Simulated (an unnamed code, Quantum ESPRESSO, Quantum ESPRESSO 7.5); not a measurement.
## From contact to tunnelling: vacuum gaps between two V(110) faces

How fast does transmission decay with width? The series: vacuum gaps between two V(110) faces.

Calculated with Quantum ESPRESSO 7.5; plane-wave DFT, PBE, GBRV ultrasoft pseudopotentials (cross-check by the unnamed code with PAW datasets).

Report form: the programs' logs are mostly left out.

## (1) Starting point

The cell holds 16 atoms: 16 V. Its edges and angles: a = 2.990 Å, b = 2.589 Å, c = 35.714 Å, α = 90.0°, β = 90.0°, γ = 54.7°. It derives from V. Regions: left lead, 8 atoms (8 V); right lead, 8 atoms (8 V). The structure is stacked along c, and the current runs across the ab planes.

Coordinates:

```cif
data_structure
_symmetry_space_group_name_H-M 'P 1'
_symmetry_Int_Tables_number 1
_cell_length_a 2.9900
_cell_length_b 2.5894
_cell_length_c 35.7137
_cell_angle_alpha 90.000
_cell_angle_beta 90.000
_cell_angle_gamma 54.736
_cell_volume 225.77
loop_
_atom_site_label
_atom_site_type_symbol
_atom_site_fract_x
_atom_site_fract_y
_atom_site_fract_z
_atom_site_occupancy
V1 V 0.00000 0.00000 0.00000 1
V2 V 0.50000 0.00000 0.05920 1
V3 V 0.00000 0.00000 0.11840 1
V4 V 0.50000 0.00000 0.17760 1
V5 V 0.00000 0.00000 0.23680 1
V6 V 0.50000 0.00000 0.29600 1
V7 V 0.00000 0.00000 0.35520 1
V8 V 0.50000 0.00000 0.41440 1
V9 V 0.00000 0.00000 0.52640 1
V10 V 0.50000 0.00000 0.58560 1
V11 V 0.00000 0.00000 0.64480 1
V12 V 0.50000 0.00000 0.70400 1
V13 V 0.00000 0.00000 0.76320 1
V14 V 0.50000 0.00000 0.82240 1
V15 V 0.00000 0.00000 0.88160 1
V16 V 0.50000 0.00000 0.94080 1
```

This run has no spin polarisation, although V can carry a moment. A spin-polarised state was not tried and may lie lower.

## (2) Self-consistent run, 4 Å

One periodic cell holds a stretch of lead, the junction and more lead; the atoms stay as built.

The input, j0.scf.in:

```
&control
  prefix = 'j0.scf'
  outdir = './out'
  pseudo_dir = './pseudo'
  calculation = 'scf'
  tprnfor = .true.
/
&system
  ibrav = 0
  nat = 16
  ntyp = 1
  ecutwfc = 40
  ecutrho = 200
  occupations = 'smearing'
  smearing = 'mv'
  degauss = 0.01
/
&electrons
  conv_thr = 1e-07
  mixing_beta = 0.25
  electron_maxstep = 120
  mixing_mode = 'local-TF'
/
ATOMIC_SPECIES
  V   50.9415  v_pbe_v1.4.uspp.F.UPF
CELL_PARAMETERS angstrom
  2.99000000000000 0.00000000000000 0.00000000000000
  1.49500000000000 2.11424927574778 0.00000000000000
  0.00000000000000 0.00000000000000 35.71373913621666
ATOMIC_POSITIONS crystal
  V   0.000000000000 0.000000000000 0.000000000000
  V   0.500000000000 0.000000000000 0.059199885727
  V   0.000000000000 0.000000000000 0.118399771454
  V   0.500000000000 0.000000000000 0.177599657181
  V   0.000000000000 0.000000000000 0.236799542908
  V   0.500000000000 0.000000000000 0.295999428635
  V   0.000000000000 0.000000000000 0.355199314362
  V   0.500000000000 0.000000000000 0.414399200089
  V   0.000000000000 0.000000000000 0.526400914184
  V   0.500000000000 0.000000000000 0.585600799911
  V   0.000000000000 0.000000000000 0.644800685638
  V   0.500000000000 0.000000000000 0.704000571365
  V   0.000000000000 0.000000000000 0.763200457092
  V   0.500000000000 0.000000000000 0.822400342819
  V   0.000000000000 0.000000000000 0.881600228546
  V   0.500000000000 0.000000000000 0.940800114273
K_POINTS automatic
  10 11 1 0 0 0
```

Run with:

```
$ OMP_NUM_THREADS=1 mpirun -n 4 pw.x -nk 4 -in j0.scf.in > j0.scf.out
```

This step gave:

```
free energy  : -31579.8686 eV
Fermi energy : 15.72 eV
```

The run needed 17 iterations to bring the estimated error under 1e-07 Ry; the largest force on any atom, held or free, is 0.27 eV/Å.

## (3) Transmission with pwcond.x, 4 Å

prefixt takes both regions from one run: the lead from 0 to bdl, the scattering region from bdl to bds (units of alat). ikind = 1 puts the same lead on both sides. The program's T_tot counts both spins in a run without spin; the tables below give T per spin.

The input, j0.cond.in:

```
&inputcond
  outdir = './out'
  prefixt = 'j0.scf'
  tran_file = 'j0.cond.dat'
  bdl = 1.4142135619
  bds = 11.9443943612
  ikind = 1
  ewind = 4.0
  epsproj = 1e-05
  nz1 = 7
  energy0 = 0.4
  denergy = -0.4
/
21
  0.00000000 0.00000000 0.01562500
  0.00000000 0.12500000 0.03125000
  0.00000000 0.25000000 0.03125000
  0.00000000 0.37500000 0.03125000
  0.00000000 0.50000000 0.01562500
  0.12500000 0.00000000 0.06250000
  0.12500000 0.25000000 0.06250000
  0.12500000 0.37500000 0.06250000
  0.12500000 0.50000000 0.06250000
  0.25000000 0.00000000 0.06250000
  0.25000000 0.12500000 0.03125000
  0.25000000 0.37500000 0.06250000
  0.25000000 0.50000000 0.06250000
  0.25000000 0.62500000 0.03125000
  0.37500000 0.00000000 0.06250000
  0.37500000 0.12500000 0.06250000
  0.37500000 0.50000000 0.06250000
  0.37500000 0.62500000 0.06250000
  0.50000000 0.00000000 0.03125000
  0.50000000 0.12500000 0.06250000
  0.50000000 0.25000000 0.03125000
3
```

Run with:

```
$ OMP_NUM_THREADS=1 mpirun -n 4 pwcond.x -in j0.cond.in > j0.cond.out
```

Read from the output:

```
lead channels at the Fermi level, one spin : 1.703
transmission at the Fermi level, one spin  : 0.3721
conductance                                : 0.3721 G₀
```

Per spin; mean over the k mesh across the current. Table of open channels, zone mean by energy, zero at the Fermi level:

```
energy (eV)  open channels, zone mean
     -0.400                      1.39
      0.000                      1.70
      0.400                      1.05
```

Per spin; mean over the k mesh across the current. Transmission, zone mean against energy, zero at the Fermi level:

```
energy (eV)  transmission, zone mean
     -0.400                    0.321
      0.000                    0.372
      0.400                    0.236
```

At 0.000 eV; k in fractions of b1, b2. Transmission by k point:

```
   k1     k2   weight        t  channels
    0      0  0.01562   0.5068         3
    0  0.125  0.03125  0.03312         3
    0   0.25  0.03125  6.95e-4         1
    0  0.375  0.03125   0.1741         2
    0    0.5  0.01562  0.03998         2
0.125      0   0.0625   0.5021         3
0.125   0.25   0.0625   0.4447         2
0.125  0.375   0.0625   0.8799         1
0.125    0.5   0.0625  0.03687         2
 0.25      0   0.0625        0         0
 0.25  0.125  0.03125   0.4558         3
 0.25  0.375   0.0625        0         0
 0.25    0.5   0.0625   0.9899         1
 0.25  0.625  0.03125   0.0895         2
0.375      0   0.0625   0.7687         2
0.375  0.125   0.0625   0.3978         2
0.375    0.5   0.0625   0.2914         2
0.375  0.625   0.0625    0.425         1
  0.5      0  0.03125   0.2445         2
  0.5  0.125   0.0625   0.4057         3
  0.5   0.25  0.03125   0.3517         1
```

The run is unpolarised; a magnetic state was not tried, may lie lower and would change T.

## (4) The same in the unnamed code, 4 Å

As a check, the same structure is run in the unnamed code.

Level of this step: plane-wave DFT, PBE, unnamed-code PAW (unnamed code).

The input, input.yaml:

```yaml
crystal:
  lattice:
    - [2.99, 0.0, 0.0]
    - [1.495, 2.1142492757, 0.0]
    - [0.0, 0.0, 35.7137391362]
  atoms:
    - { symbol: V, position: [0.0, 0.0, 0.0] }
    - { symbol: V, position: [0.5, 0.0, 0.0591998857] }
    - { symbol: V, position: [0.0, 0.0, 0.1183997715] }
    - { symbol: V, position: [0.5, 0.0, 0.1775996572] }
    - { symbol: V, position: [0.0, 0.0, 0.2367995429] }
    - { symbol: V, position: [0.5, 0.0, 0.2959994286] }
    - { symbol: V, position: [0.0, 0.0, 0.3551993144] }
    - { symbol: V, position: [0.5, 0.0, 0.4143992001] }
    - { symbol: V, position: [0.0, 0.0, 0.5264009142] }
    - { symbol: V, position: [0.5, 0.0, 0.5856007999] }
    - { symbol: V, position: [0.0, 0.0, 0.6448006856] }
    - { symbol: V, position: [0.5, 0.0, 0.7040005714] }
    - { symbol: V, position: [0.0, 0.0, 0.7632004571] }
    - { symbol: V, position: [0.5, 0.0, 0.8224003428] }
    - { symbol: V, position: [0.0, 0.0, 0.8816002285] }
    - { symbol: V, position: [0.5, 0.0, 0.9408001143] }
kpoints:
  mp_grid: { grid: [10, 11, 1] }
hamiltonian:
  xc: pbe
scf:
  occupations: { method: fermi_dirac, width: 0.1 }
  convergence: { dr2_threshold: 1.0e-08 }
output:
  transmission: { leads: [[0, 2]], e_range: [-0.4, 0.4], de: 0.4, kmesh: [8, 8] }
  write_potential: true
  write_density: true
  volumetric_format: npy
```

Run with:

```
$ dft run input.yaml --threads 4 --pin off --max-ram 8192MiB --backend cpu --events-out ev --progress --plain --runs-dir out
```

The job ended after 42 s (4 threads; peak memory 1.6 GiB).

Read from the output:

| Item | Value |
| --- | --- |
| free energy | -46597.4716 eV |
| energy at zero smearing | -46597.0119 eV |
| smearing term TS | 0.9193 eV |
| Fermi energy | 15.68 eV |
| symmetry operations | 4 |
| transmission at the Fermi level, one spin | 0.3581 |
| lead channels at the Fermi level, one spin | 1.828 |
| step of the lead's Hamiltonian over a period | 1.8 meV |

Per spin; mean over the k mesh across the current. The transmission, zone mean by energy, zero at the Fermi level:

```
energy (eV)  transmission, zone mean
     -0.400                    0.315
      0.000                    0.358
      0.400                    0.239
```

Per spin; mean over the k mesh across the current. The open channels, zone mean by energy, zero at the Fermi level:

```
energy (eV)  open channels, zone mean
     -0.400                      1.39
      0.000                      1.83
      0.400                      1.05
```

The unnamed code finds T = 0.358 against pwcond's 0.372.

## (5) SCF with pw.x, 5 Å

Level of this step: plane-wave DFT, PBE, GBRV ultrasoft pseudopotentials (Quantum ESPRESSO 7.5).

The input, j1.scf.in:

```
&control
  prefix = 'j1.scf'
  outdir = './out'
  pseudo_dir = './pseudo'
  calculation = 'scf'
  tprnfor = .true.
/
&system
  ibrav = 0
  nat = 16
  ntyp = 1
  ecutwfc = 40
  ecutrho = 200
  occupations = 'smearing'
  smearing = 'mv'
  degauss = 0.01
/
&electrons
  conv_thr = 1e-07
  mixing_beta = 0.25
  electron_maxstep = 120
  mixing_mode = 'local-TF'
/
ATOMIC_SPECIES
  V   50.9415  v_pbe_v1.4.uspp.F.UPF
CELL_PARAMETERS angstrom
  2.99000000000000 0.00000000000000 0.00000000000000
  1.49500000000000 2.11424927574778 0.00000000000000
  0.00000000000000 0.00000000000000 36.71373913621666
ATOMIC_POSITIONS crystal
  V   0.000000000000 0.000000000000 0.000000000000
  V   0.500000000000 0.000000000000 0.057587413472
  V   0.000000000000 0.000000000000 0.115174826944
  V   0.500000000000 0.000000000000 0.172762240417
  V   0.000000000000 0.000000000000 0.230349653889
  V   0.500000000000 0.000000000000 0.287937067361
  V   0.000000000000 0.000000000000 0.345524480833
  V   0.500000000000 0.000000000000 0.403111894305
  V   0.000000000000 0.000000000000 0.539300692222
  V   0.500000000000 0.000000000000 0.596888105695
  V   0.000000000000 0.000000000000 0.654475519167
  V   0.500000000000 0.000000000000 0.712062932639
  V   0.000000000000 0.000000000000 0.769650346111
  V   0.500000000000 0.000000000000 0.827237759583
  V   0.000000000000 0.000000000000 0.884825173056
  V   0.500000000000 0.000000000000 0.942412586528
K_POINTS automatic
  10 11 1 0 0 0
```

Run with:

```
$ OMP_NUM_THREADS=1 mpirun -n 4 pw.x -nk 4 -in j1.scf.in > j1.scf.out
```

This step gave:

- free energy: -31579.5517 eV
- Fermi energy: 15.17 eV

## (6) The open system, 5 Å

j1.cond.in, as its differences from the input of step 3:

```diff
@@ -2,6 +2,6 @@
   outdir = './out'
-  prefixt = 'j0.scf'
-  tran_file = 'j0.cond.dat'
+  prefixt = 'j1.scf'
+  tran_file = 'j1.cond.dat'
   bdl = 1.4142135619
-  bds = 11.9443943612
+  bds = 12.2788425217
   ikind = 1
```

Run with:

```
$ OMP_NUM_THREADS=1 mpirun -n 4 pwcond.x -in j1.cond.in > j1.cond.out
```

This step gave:

| Item | Value |
| --- | --- |
| lead channels at the Fermi level, one spin | 1.703 |
| transmission at the Fermi level, one spin | 0.2227 |
| conductance | 0.2227 G₀ |

Per spin; mean over the k mesh across the current. Table of transmission, zone mean by energy, zero at the Fermi level:

```
energy (eV)  transmission, zone mean
     -0.400                    0.166
      0.000                    0.223
      0.400                    0.115
```

The run is unpolarised; a magnetic state was not tried, may lie lower and would change T.

T goes from 0.372 to 0.223, a factor of 1.7.

## (7) Cross-check with the unnamed code, 5 Å

Level of this step: plane-wave DFT, PBE, unnamed-code PAW (unnamed code).

The input, input.yaml:

```yaml
crystal:
  lattice:
    - [2.99, 0.0, 0.0]
    - [1.495, 2.1142492757, 0.0]
    - [0.0, 0.0, 36.7137391362]
  atoms:
    - { symbol: V, position: [0.0, 0.0, 0.0] }
    - { symbol: V, position: [0.5, 0.0, 0.0575874135] }
    - { symbol: V, position: [0.0, 0.0, 0.1151748269] }
    - { symbol: V, position: [0.5, 0.0, 0.1727622404] }
    - { symbol: V, position: [0.0, 0.0, 0.2303496539] }
    - { symbol: V, position: [0.5, 0.0, 0.2879370674] }
    - { symbol: V, position: [0.0, 0.0, 0.3455244808] }
    - { symbol: V, position: [0.5, 0.0, 0.4031118943] }
    - { symbol: V, position: [0.0, 0.0, 0.5393006922] }
    - { symbol: V, position: [0.5, 0.0, 0.5968881057] }
    - { symbol: V, position: [0.0, 0.0, 0.6544755192] }
    - { symbol: V, position: [0.5, 0.0, 0.7120629326] }
    - { symbol: V, position: [0.0, 0.0, 0.7696503461] }
    - { symbol: V, position: [0.5, 0.0, 0.8272377596] }
    - { symbol: V, position: [0.0, 0.0, 0.8848251731] }
    - { symbol: V, position: [0.5, 0.0, 0.9424125865] }
kpoints:
  mp_grid: { grid: [10, 11, 1] }
hamiltonian:
  xc: pbe
scf:
  occupations: { method: fermi_dirac, width: 0.1 }
  convergence: { dr2_threshold: 1.0e-08 }
output:
  transmission: { leads: [[0, 2]], e_range: [-0.4, 0.4], de: 0.4, kmesh: [8, 8] }
  write_potential: true
  write_density: true
  volumetric_format: npy
  elf: true
```

Run with:

```
$ dft run input.yaml --threads 4 --pin off --max-ram 8192MiB --backend cpu --events-out ev --progress --plain --runs-dir out
```

It took 50 s on 4 threads; peak memory 1.7 GiB.

Numbers from this step:

```
free energy                                  : -46597.1554 eV
energy at zero smearing                      : -46596.6944 eV
smearing term TS                             : 0.9219 eV
Fermi energy                                 : 15.13 eV
transmission at the Fermi level, one spin    : 0.2224
lead channels at the Fermi level, one spin   : 1.828
step of the lead's Hamiltonian over a period : 2.4 meV
```

Per spin; mean over the k mesh across the current. Table of transmission, zone mean by energy, zero at the Fermi level:

```
energy (eV)  transmission, zone mean
     -0.400                    0.174
      0.000                    0.222
      0.400                    0.112
```

The unnamed code finds T = 0.222 against pwcond's 0.223.

## (8) Self-consistent run, 6 Å

Level of this step: plane-wave DFT, PBE, GBRV ultrasoft pseudopotentials (Quantum ESPRESSO 7.5).

The input, j2.scf.in:

```
&control
  prefix = 'j2.scf'
  outdir = './out'
  pseudo_dir = './pseudo'
  calculation = 'scf'
  tprnfor = .true.
/
&system
  ibrav = 0
  nat = 16
  ntyp = 1
  ecutwfc = 40
  ecutrho = 200
  occupations = 'smearing'
  smearing = 'mv'
  degauss = 0.01
/
&electrons
  conv_thr = 1e-07
  mixing_beta = 0.25
  electron_maxstep = 120
  mixing_mode = 'local-TF'
/
ATOMIC_SPECIES
  V   50.9415  v_pbe_v1.4.uspp.F.UPF
CELL_PARAMETERS angstrom
  2.99000000000000 0.00000000000000 0.00000000000000
  1.49500000000000 2.11424927574778 0.00000000000000
  0.00000000000000 0.00000000000000 37.71373913621666
ATOMIC_POSITIONS crystal
  V   0.000000000000 0.000000000000 0.000000000000
  V   0.500000000000 0.000000000000 0.056060452349
  V   0.000000000000 0.000000000000 0.112120904698
  V   0.500000000000 0.000000000000 0.168181357047
  V   0.000000000000 0.000000000000 0.224241809396
  V   0.500000000000 0.000000000000 0.280302261745
  V   0.000000000000 0.000000000000 0.336362714094
  V   0.500000000000 0.000000000000 0.392423166443
  V   0.000000000000 0.000000000000 0.551516381208
  V   0.500000000000 0.000000000000 0.607576833557
  V   0.000000000000 0.000000000000 0.663637285906
  V   0.500000000000 0.000000000000 0.719697738255
  V   0.000000000000 0.000000000000 0.775758190604
  V   0.500000000000 0.000000000000 0.831818642953
  V   0.000000000000 0.000000000000 0.887879095302
  V   0.500000000000 0.000000000000 0.943939547651
K_POINTS automatic
  10 11 1 0 0 0
```

Run with:

```
$ OMP_NUM_THREADS=1 mpirun -n 4 pw.x -nk 4 -in j2.scf.in > j2.scf.out
```

Numbers from this step:

- free energy: -31579.4707 eV
- Fermi energy: 14.64 eV

## (9) Transmission with pwcond.x, 6 Å

j2.cond.in, as its differences from the input of step 6:

```diff
@@ -2,6 +2,6 @@
   outdir = './out'
-  prefixt = 'j1.scf'
-  tran_file = 'j1.cond.dat'
+  prefixt = 'j2.scf'
+  tran_file = 'j2.cond.dat'
   bdl = 1.4142135619
-  bds = 12.2788425217
+  bds = 12.6132906823
   ikind = 1
```

Run with:

```
$ OMP_NUM_THREADS=1 mpirun -n 4 pwcond.x -in j2.cond.in > j2.cond.out
```

Numbers from this step:

```
lead channels at the Fermi level, one spin : 1.703
transmission at the Fermi level, one spin  : 0.1066
conductance                                : 0.1066 G₀
```

Per spin; mean over the k mesh across the current. Transmission, zone mean against energy, zero at the Fermi level:

```
energy (eV)  transmission, zone mean
     -0.400                   0.0843
      0.000                    0.107
      0.400                   0.0359
```

At 0.000 eV; k in fractions of b1, b2. Transmission by k point:

```
   k1     k2   weight         t  channels
    0      0  0.01562    0.1178         3
    0  0.125  0.03125    0.4723         3
    0   0.25  0.03125   5.00e-8         1
    0  0.375  0.03125   6.57e-4         2
    0    0.5  0.01562   5.33e-5         2
0.125      0   0.0625    0.5769         3
0.125   0.25   0.0625    0.5027         2
0.125  0.375   0.0625   0.04265         1
0.125    0.5   0.0625   6.34e-5         2
 0.25      0   0.0625         0         0
 0.25  0.125  0.03125    0.5882         3
 0.25  0.375   0.0625         0         0
 0.25    0.5   0.0625  0.001743         1
 0.25  0.625  0.03125   8.22e-5         2
0.375      0   0.0625   0.01093         2
0.375  0.125   0.0625  0.003849         2
0.375    0.5   0.0625   9.65e-4         2
0.375  0.625   0.0625  0.001989         1
  0.5      0  0.03125   6.55e-4         2
  0.5  0.125   0.0625  0.001876         3
  0.5   0.25  0.03125  0.002846         1
```

The run is unpolarised; a magnetic state was not tried, may lie lower and would change T.

T goes from 0.223 to 0.107, a factor of 2.1.

## (10) Cross-check with the unnamed code, 6 Å

Level of this step: plane-wave DFT, PBE, unnamed-code PAW (unnamed code).

input.yaml, the sections that differ from step 7:

```yaml
crystal:
  lattice:
    - [2.99, 0.0, 0.0]
    - [1.495, 2.1142492757, 0.0]
    - [0.0, 0.0, 37.7137391362]
  atoms:
    - { symbol: V, position: [0.0, 0.0, 0.0] }
    - { symbol: V, position: [0.5, 0.0, 0.0560604523] }
    - { symbol: V, position: [0.0, 0.0, 0.1121209047] }
    - { symbol: V, position: [0.5, 0.0, 0.168181357] }
    - { symbol: V, position: [0.0, 0.0, 0.2242418094] }
    - { symbol: V, position: [0.5, 0.0, 0.2803022617] }
    - { symbol: V, position: [0.0, 0.0, 0.3363627141] }
    - { symbol: V, position: [0.5, 0.0, 0.3924231664] }
    - { symbol: V, position: [0.0, 0.0, 0.5515163812] }
    - { symbol: V, position: [0.5, 0.0, 0.6075768336] }
    - { symbol: V, position: [0.0, 0.0, 0.6636372859] }
    - { symbol: V, position: [0.5, 0.0, 0.7196977383] }
    - { symbol: V, position: [0.0, 0.0, 0.7757581906] }
    - { symbol: V, position: [0.5, 0.0, 0.831818643] }
    - { symbol: V, position: [0.0, 0.0, 0.8878790953] }
    - { symbol: V, position: [0.5, 0.0, 0.9439395477] }
# kpoints, hamiltonian, scf, output: as in step 7
```

Run with:

```
$ dft run input.yaml --threads 4 --pin off --max-ram 8192MiB --backend cpu --events-out ev --progress --plain --runs-dir out
```

It took 52 s on 4 threads; peak memory 1.7 GiB; 3.3 min of CPU time.

Numbers from this step:

* free energy: -46597.0743 eV
* energy at zero smearing: -46596.6134 eV
* smearing term TS: 0.9218 eV
* Fermi energy: 14.60 eV
* transmission at the Fermi level, one spin: 0.09087
* lead channels at the Fermi level, one spin: 1.828
* step of the lead's Hamiltonian over a period: 2.6 meV

Per spin; mean over the k mesh across the current. The transmission, zone mean by energy, zero at the Fermi level:

```
energy (eV)  transmission, zone mean
     -0.400                    0.132
      0.000                   0.0909
      0.400                   0.0349
```

The unnamed code finds T = 0.0909 against pwcond's 0.107.

(Part 1 of 2 ends here.)

[Logs are printed without paths, hosts, clocks, repeated set-up lines and the standing remarks that a program may print on its own settings, such as how far it seeks lower states.]

[Hosts, paths, dates, database ids (printed as entryN), source tags and the programs' standing remarks are cut or masked in the printed files.]

[Maps of the electrostatic potential energy from the unnamed code leave out the sawtooth potential of an applied field or a dipole correction, so their vacuum need not be flat; planar profiles and work functions include it.]
